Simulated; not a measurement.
Entries from a set of simulations; values are calculated unless marked as measured.

```
! title: Stack of 1T-ZrSSe under 1T-PtSe2, shifted by a third of the diagonal in a perpendicular field
! method: plane-wave DFT, PBE-D3(BJ), built-in PAW (and 1 further level or step)
! program: unnamed code
! settings of one run: cutoff 420 eV, 12×12×1 k-mesh, smearing width 0.02585 eV, 2 layers, stack of 1T-ZrSSe under 1T-PtSe2, shifted by a third of the diagonal, PAW set soft 2
! cost: 4 runs, 12 min in all on 2 threads of Arm Neoverse N1, shared host (the runs of this entry)
! notes: The program’s warnings: xc potential rough in thin density. Semilocal functionals give gaps that are too small, and excitons are not included. Spin-orbit coupling is left out, which matters for the bands of elements this heavy.
! gap without field: 0.555 eV
! ionisation energy, upper face: 5.56 eV
! electron affinity, upper face: 5.01 eV
! step between the vacuum levels: -0.175 eV
! equivalent conductor thickness, atoms held: 10.1 Å
CELL_PARAMETERS angstrom
3.70472 0.00000 0.00000
-1.85236 3.20838 0.00000
0.00000 0.00000 26.59036
ATOMIC_POSITIONS crystal
Se 0.66667 0.33333 0.33847
Zr 0.00000 0.00000 0.40037
S 0.33333 0.66667 0.45281
Se 0.00000 0.00000 0.56207
Pt 0.33333 0.66667 0.61167
Se 0.66667 0.33333 0.66153
```

[Logs are printed without paths, hosts, clocks, repeated set-up lines and the standing remarks that a program may print on its own settings, such as how far it seeks lower states.]

[Hosts, paths, dates, database ids (printed as entryN), source tags and the programs' standing remarks are cut or masked in the printed files.]

[Maps of the electrostatic potential energy from the program leave out the sawtooth potential of an applied field or a dipole correction, so their vacuum need not be flat; planar profiles and work functions include it.]
